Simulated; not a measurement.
# Molecular dynamics of glassy 77P2O5-23MgO (mol %) (76 atoms), part 2 of 3

Aim: follow glassy 77P2O5-23MgO (mol %) (76 atoms) for a short time with forces from DFT, then look at structure and electrons in the last frame.

Kohn-Sham DFT, RPBE, PAW (set soft_2), plane waves.

The cell: 20 P, 3 Mg and 53 O. The quench rate of 20 K/ps far exceeds what a furnace or splat quench reaches. The network of bonds at the start is that of the classical potential that made the cell. Only the Γ point is sampled, in a cell whose shortest periodic width is 10 Å.

So far. Step 2 (Single point at the start): Neighbours are counted within 2.11 Å (O-P), 2.52 Å (O-Mg).

## Step 3: Dynamics at 300 K

A Langevin thermostat couples each atom to a heat bath, at the price of damped dynamics. The time step is 1.0 fs.

Input file input.yaml:

```yaml
crystal:
  lattice:
    - [10.09236, 0.0, 0.0]
    - [0.0, 10.09236, 0.0]
    - [0.0, 0.0, 10.09236]
  atoms:
    [... the 76 atom lines of step 2 ...]
kpoints:
  mp_grid: { grid: [1, 1, 1] }
hamiltonian:
  xc: rpbe
scf:
  occupations: { method: fixed }
output:
  forces: true
md:
  timestep: 1.0
  n_steps: 480
  ensemble: nvt_langevin
  temperature: 300
  initial_velocities: maxwell_boltzmann
  seed: 8660
```

The run is started by

```console
> dft run input.yaml --threads 4 --pin off --max-ram 8192MiB --backend cpu --events-out ev --progress --plain --runs-dir out
```

Numbers of over 12 decimals in the logs are rounded to 6 here.

The program printed:

```text
Warning: md: disabling space-group detection — thermal motion breaks the input geometry's symmetry, so no spatial operation reduces the k-mesh or symmetrises the density; time reversal is kept, so that k and −k are solved as one point where they differ and the mesh holds both, and exact exchange and, on two spinor components, a DFT+U term hold to it where the run has them: [...]
[...]
Crystal: 76 atoms, lattice volume = 1027.965 Å³
Basis set: ecut = 420 eV, 20005 PW (Γ), exchange–correlation on 144×144×144 points (8 copies of the dense FFT grid, shifted against one another)
Bands: 300, of which v1, the nominal top of the filled ones, is band 224 counted from 1 (223 counted from 0)
Symmetry: 1 space group operations
k-points: 1
[...]
SCF iter   1: F=—  HF=-51134.434036 eV  |F-HF|=—  |Δ(HF+E_count)|=         —  Δρ=7.08e-3  dr2=7.15e-1  ethr=1.77e-3  ⟨swp⟩=8.0  Hψ=1113  notcnv=0  defer=74
[...]
SCF iter  10: F=-51134.244811 eV  HF=-51134.244811 eV  |F-HF|=3.65e-8  |Δ(HF+E_count)|=   7.09e-8  Δρ=2.47e-6  dr2=5.30e-8  ethr=1.70e-11  ⟨swp⟩=4.0  Hψ=1241  notcnv=0
SCF 1 converged in 10 iterations: F = -51134.244811 eV  dr2 = 5.30e-8
[...]
md step     0: t =     0.00 fs  T =   296.1 K  F+E_penalty+E_count = -51134.24481104 eV  E_kin = 2.908350 eV  (10 SCF iters)
[... from here on, the SCF cycles and remarks between the steps are left out ...]
md step     1: t =     1.00 fs  T =   322.2 K  F+E_penalty+E_count = -51134.50298634 eV  E_kin = 3.164890 eV  (9 SCF iters)
md step     2: t =     2.00 fs  T =   365.4 K  F+E_penalty+E_count = -51134.94601631 eV  E_kin = 3.589221 eV  (9 SCF iters)
md step     3: t =     3.00 fs  T =   419.2 K  F+E_penalty+E_count = -51135.53411593 eV  E_kin = 4.117690 eV  (9 SCF iters)
md step     4: t =     4.00 fs  T =   493.2 K  F+E_penalty+E_count = -51136.20844829 eV  E_kin = 4.845372 eV  (9 SCF iters)
md step     5: t =     5.00 fs  T =   556.1 K  F+E_penalty+E_count = -51136.89473207 eV  E_kin = 5.462614 eV  (6 SCF iters)
md step     6: t =     6.00 fs  T =   621.8 K  F+E_penalty+E_count = -51137.52487172 eV  E_kin = 6.107979 eV  (6 SCF iters)
md step     7: t =     7.00 fs  T =   661.0 K  F+E_penalty+E_count = -51138.05386388 eV  E_kin = 6.493646 eV  (6 SCF iters)
md step     8: t =     8.00 fs  T =   691.6 K  F+E_penalty+E_count = -51138.46251075 eV  E_kin = 6.793819 eV  (6 SCF iters)
md step     9: t =     9.00 fs  T =   698.7 K  F+E_penalty+E_count = -51138.74538532 eV  E_kin = 6.864009 eV  (6 SCF iters)
md step    10: t =    10.00 fs  T =   716.8 K  F+E_penalty+E_count = -51138.93797523 eV  E_kin = 7.042111 eV  (9 SCF iters)
md step    11: t =    11.00 fs  T =   725.3 K  F+E_penalty+E_count = -51139.08881781 eV  E_kin = 7.124887 eV  (6 SCF iters)
md step    12: t =    12.00 fs  T =   733.4 K  F+E_penalty+E_count = -51139.24117727 eV  E_kin = 7.205169 eV  (6 SCF iters)
md step    13: t =    13.00 fs  T =   727.2 K  F+E_penalty+E_count = -51139.42505162 eV  E_kin = 7.143526 eV  (6 SCF iters)
md step    14: t =    14.00 fs  T =   737.1 K  F+E_penalty+E_count = -51139.63448925 eV  E_kin = 7.240704 eV  (6 SCF iters)
md step    15: t =    15.00 fs  T =   750.9 K  F+E_penalty+E_count = -51139.84159534 eV  E_kin = 7.376234 eV  (6 SCF iters)
md step    16: t =    16.00 fs  T =   756.3 K  F+E_penalty+E_count = -51140.00404043 eV  E_kin = 7.430115 eV  (6 SCF iters)
md step    17: t =    17.00 fs  T =   747.2 K  F+E_penalty+E_count = -51140.08177565 eV  E_kin = 7.340587 eV  (6 SCF iters)
md step    18: t =    18.00 fs  T =   722.9 K  F+E_penalty+E_count = -51140.04734251 eV  E_kin = 7.101945 eV  (6 SCF iters)
md step    19: t =    19.00 fs  T =   710.0 K  F+E_penalty+E_count = -51139.90855547 eV  E_kin = 6.974674 eV  (6 SCF iters)
md step    20: t =    20.00 fs  T =   690.9 K  F+E_penalty+E_count = -51139.67712779 eV  E_kin = 6.787063 eV  (9 SCF iters)
md step    21: t =    21.00 fs  T =   655.6 K  F+E_penalty+E_count = -51139.37374156 eV  E_kin = 6.440799 eV  (6 SCF iters)
md step    22: t =    22.00 fs  T =   610.3 K  F+E_penalty+E_count = -51139.02554702 eV  E_kin = 5.995758 eV  (6 SCF iters)
md step    23: t =    23.00 fs  T =   570.8 K  F+E_penalty+E_count = -51138.65782175 eV  E_kin = 5.607870 eV  (6 SCF iters)
[...]
md step   473: t =   473.00 fs  T =   281.4 K  F+E_penalty+E_count = -51142.17706916 eV  E_kin = 2.764689 eV  (6 SCF iters)
md step   474: t =   474.00 fs  T =   277.0 K  F+E_penalty+E_count = -51142.21491356 eV  E_kin = 2.720860 eV  (6 SCF iters)
md step   475: t =   475.00 fs  T =   271.9 K  F+E_penalty+E_count = -51142.23370402 eV  E_kin = 2.670847 eV  (6 SCF iters)
md step   476: t =   476.00 fs  T =   270.9 K  F+E_penalty+E_count = -51142.23809947 eV  E_kin = 2.661542 eV  (6 SCF iters)
md step   477: t =   477.00 fs  T =   274.5 K  F+E_penalty+E_count = -51142.22910287 eV  E_kin = 2.696423 eV  (6 SCF iters)
md step   478: t =   478.00 fs  T =   263.5 K  F+E_penalty+E_count = -51142.21568380 eV  E_kin = 2.588704 eV  (6 SCF iters)
md step   479: t =   479.00 fs  T =   260.1 K  F+E_penalty+E_count = -51142.20931933 eV  E_kin = 2.554957 eV  (6 SCF iters)
md step   480: t =   480.00 fs  T =   266.6 K  F+E_penalty+E_count = -51142.21534077 eV  E_kin = 2.618947 eV  (8 SCF iters)
SCF converged after 8 iterations
Free energy (F): -51142.215341 eV
[...]
Internal energy: -51142.215341 eV  (E = F + TS)
E sigma→0 (E₀):  -51142.215341 eV
Fermi energy:    3.555210 eV
[...]
--- Forces (eV/Å), atoms counted from 1 ---
  atom   1  P      0.04953019     0.66504494     1.28818243
  atom   2  P      0.39439094    -1.97812248     1.09924382
  atom   3  P     -0.83303101     1.73935717    -2.13123996
  atom   4  P      0.17814835     0.01834699    -0.16477069
  atom   5  P      0.39236199    -0.19605157    -0.89289393
  atom   6  P     -0.92040806     0.80108552    -1.60637709
  atom   7  P     -1.36076737    -0.00018891    -1.50166062
  atom   8  P     -0.22069212    -1.43245474     0.19378360
  atom   9  P      0.53580292     4.26787834    -0.42722654
  atom  10  P      2.30593694     0.50863123     2.09812216
  atom  11  P      0.38166411     1.71554285     0.42587348
  atom  12  P     -1.05061340     1.85964435     0.89859012
  atom  13  P     -1.01856864    -0.26327681    -0.12632311
  atom  14  P      2.64861779    -0.38174855     0.04470078
[...]
atom  75  O      1.27989824    -0.16682058    -0.04992973
  atom  76  O      0.05107789    -0.06593007    -0.33898951
  max |Σ_I F_I| component: 1.03e-4 eV/Å
--- MD trajectory: 480 steps, t = 0.0 → 480.0 fs ---
  final state: T = 266.6 K   F+E_penalty+E_count = -51142.21534077 eV   E_kin = 2.618947 eV
```

The job ended after 45 min (4 threads of Arm Neoverse V1, shared host; peak memory 1.1 GiB; 2.9 h of CPU time).

The program notes that it switched symmetry off.

Rows from the run:

```
time (fs)  T (K)  potential (meV/atom)
      0.0    296                   0.0
     32.0    453                 -44.7
     64.0    548                 -68.4
     96.0    509                 -71.9
    128.0    441                 -78.3
    160.0    498                 -85.5
    192.0    429                 -88.7
    224.0    413                 -92.7
    256.0    421                -102.1
    288.0    328                -100.1
    320.0    295                -101.5
    352.0    301                -107.1
    384.0    325                -113.9
    416.0    276                -105.4
    448.0    302                -110.6
    480.0    267                -104.9
```

Mean square displacement from the first frame to the last: P 0.16 Å², Mg 0.088 Å², O 0.32 Å².

The mean square displacement by time lag:

```
time lag (fs)  Mg (Å²)   O (Å²)   P (Å²)
          1.0   3.5e-5   6.0e-5   3.5e-5
         10.0  0.00326  0.00528  0.00297
         20.0   0.0114   0.0158  0.00835
         30.0   0.0214   0.0267   0.0130
         40.0   0.0305   0.0375   0.0164
         50.0   0.0372   0.0463   0.0186
         60.0   0.0416   0.0536   0.0212
         70.0   0.0443   0.0614   0.0245
         80.0   0.0457   0.0693   0.0280
         90.0   0.0461   0.0766   0.0312
        100.0   0.0457   0.0837   0.0340
        110.0   0.0449   0.0904   0.0371
        120.0   0.0445   0.0961   0.0402
        130.0   0.0443    0.101   0.0433
        140.0   0.0444    0.106   0.0466
        150.0   0.0450    0.112   0.0496
        160.0   0.0460    0.118   0.0529
        170.0   0.0476    0.125   0.0565
        180.0   0.0498    0.132   0.0603
        190.0   0.0518    0.139   0.0641
        200.0   0.0532    0.146   0.0673
        210.0   0.0542    0.154   0.0704
        220.0   0.0553    0.161   0.0737
        230.0   0.0568    0.169   0.0770
        240.0   0.0586    0.176   0.0803
```

Over the second half of 480 fs the temperature averages 318 K, falling from about 359 to 289 K (means over the first and last quarter of that half). From first frame to last O has the largest mean square displacement, 0.32 Å² at the end; the farthest move is 1.10 Å. The count of bonds goes from 95 in the first frame to 93 in the last, by one set of cutoffs: 2 pairs passed out of them and 0 came within. The run spans 0.48 ps, too short for its means to be equilibrium values.

## Step 4: Distances and neighbours late in the run

The g(r) is a mean over the second half; what follows it is taken at the last frame.

Bonds before and after, by the cutoffs listed below:

```
pair  bonds before  bonds after  mean before (Å)  mean after (Å)  spread before (Å)  spread after (Å)
 O-P            83           81            1.558           1.584              0.076             0.102
O-Mg            12           12            2.043           1.986              0.044             0.074
```

Density 2.49 g/cm³, 13.53 Å³ an atom.

Mean of 14 frames. g(r), total and by pair (bins of 0.2 Å):

```
r (Å)  total   O-O   O-P  O-Mg   P-P  P-Mg  Mg-Mg
 1.40   1.34  0.00  3.65  0.00  0.00  0.00   0.00
 1.60   2.93  0.00  8.00  0.00  0.00  0.00   0.00
 1.80   0.38  0.00  0.91  0.84  0.00  0.00   0.00
 2.00   0.37  0.00  0.08  6.22  0.00  0.00   0.00
 2.20   0.09  0.08  0.02  0.71  0.00  0.00   0.00
 2.40   0.80  1.62  0.02  0.00  0.00  0.00   0.00
 2.60   1.90  3.88  0.03  0.00  0.00  0.00   0.00
 2.80   0.49  0.88  0.08  0.00  0.47  0.00   0.00
 3.00   0.86  0.99  0.35  0.12  3.41  0.26   0.00
 3.20   0.96  0.94  0.77  0.30  2.06  2.93   0.00
 3.40   0.90  0.75  1.10  0.73  0.22  3.71   0.00
 3.60   1.02  0.76  1.61  0.75  0.13  0.50   0.48
 3.80   1.01  0.61  1.69  1.06  0.44  0.13   0.90
 4.00   1.25  0.68  1.98  1.62  1.27  0.49   3.67
 4.20   1.08  0.86  1.22  1.83  1.20  0.98   4.01
 4.40   1.02  1.01  0.88  1.55  1.43  0.73   1.71
 4.60   1.06  1.28  0.70  1.24  1.35  0.72   0.00
 4.80   1.08  1.42  0.68  0.50  1.30  0.89   0.00
```

Bonds by pair of elements; cutoffs follow the first minimum of g(r), held within bounds set by covalent radii, and pairs that aren't listed don't count as bonded:

```
pair A-B  cutoff (Å)  bonds  mean length (Å)  spread (Å)  shortest (Å)  B about A  A about B
     O-P        2.11     81             1.58       0.102          1.44       1.53       4.05
    O-Mg        2.58     12             1.99       0.074          1.89      0.226          4
```

How many atoms have how many bonded neighbours:

```
element  mean   1   2   4  5
     Mg     4   0   0   3  0
      O  1.75  13  40   0  0
      P  4.05   0   0  19  1
```

Bond angles, per cent of each kind in bins of 5°:

```
angle (°)  O-P-O  P-O-P  O-Mg-O  Mg-O-P
    70–75    0.8    0.0     0.0     0.0
    75–80    0.0    0.0     0.0     0.0
    80–85    0.0    0.0     0.0     0.0
    85–90    1.6    0.0     5.6     0.0
    90–95    1.6    0.0     5.6     0.0
   95–100   11.3    0.0    11.1     0.0
  100–105   21.0    0.0    27.8     0.0
  105–110   23.4    0.0    11.1     0.0
  110–115   14.5    0.0    11.1     0.0
  115–120   16.1    3.6     5.6     0.0
  120–125    5.7    0.0     5.6     0.0
  125–130    0.8   14.3     5.6     8.3
  130–135    1.6   17.9     0.0    16.7
  135–140    0.0   17.9    11.1     8.3
  140–145    0.0    7.1     0.0     8.3
  145–150    0.8    7.1     0.0    16.7
  150–155    0.8   10.7     0.0     8.3
  155–160    0.0    7.1     0.0    16.7
  160–165    0.0    3.6     0.0     8.3
  165–170    0.0    7.1     0.0     0.0
  170–175    0.0    3.6     0.0     0.0
  175–180    0.0    0.0     0.0     8.3
```

Bond angles (no mean is given where the spread exceeds 20°):

```
 angle  count  mean (°)  spread (°)
 O-P-O    124       109        10.2
 P-O-P     28       143        13.9
O-Mg-O     18       110        14.1
Mg-O-P     12       148        14.2
```

Oxygen atoms by the number of network formers (Si, P, Ge, B, Al, As, Ga) bound to them:

```
network formers bound to O  O atoms  per cent
                         0        0         0
                         1       25      47.2
                         2       28      52.8
```

Network units: each former by its oxygen neighbours and how many of them bridge to another former:

```
former  O neighbours  bridging O  atoms
     P             4           2      8
     P             4           3      9
     P             4           4      2
     P             5           5      1
```

Bond length by coordination (bonds to H left out):

```
element  coordination  atoms  mean bond length (Å)
      O             1     13                  1.47
      O             2     40                  1.66
      P             4     19                  1.58
      P             5      1                  1.70
```

Rings of the network by King's shortest-path rule, up to 12 atoms, one path for each pair of neighbours; H, halogens, alkali and alkaline-earth atoms are left out, and the last column divides by all other atoms, bonded or not:

```
ring size (atoms)  rings  per network atom
                8      2             0.027
               10      2             0.027
               12      2             0.027
```

First main peaks of g(r), for some of the pairs, lie near 2.5 Å (O-O), 1.6 Å (O-P), 2.0 Å (O-Mg) and 3.1 Å (P-P). By these cutoffs all Mg atoms have 4, 75 % of O atoms have 2 and 95 % of P atoms have 4 bonded neighbours. The O-P-O angle averages 109° with a spread of 10°. 53 % of the oxygens bridge two formers (P) and 47 % are non-bridging. The commonest P unit has 4 oxygens, 3 of them shared with other formers (9 of 20 atoms). Rings of 8, 10 and 12 atoms are the most common (33 % each of those counted); sizes run from 8 to 12, where the search stops.

[end of part 2 of 3]

[Logs are printed without paths, hosts, clocks, repeated set-up lines and the standing remarks that a program may print on its own settings, such as how far it seeks lower states.]

[Hosts, paths, dates, database ids (printed as entryN), source tags and the programs' standing remarks are cut or masked in the printed files.]
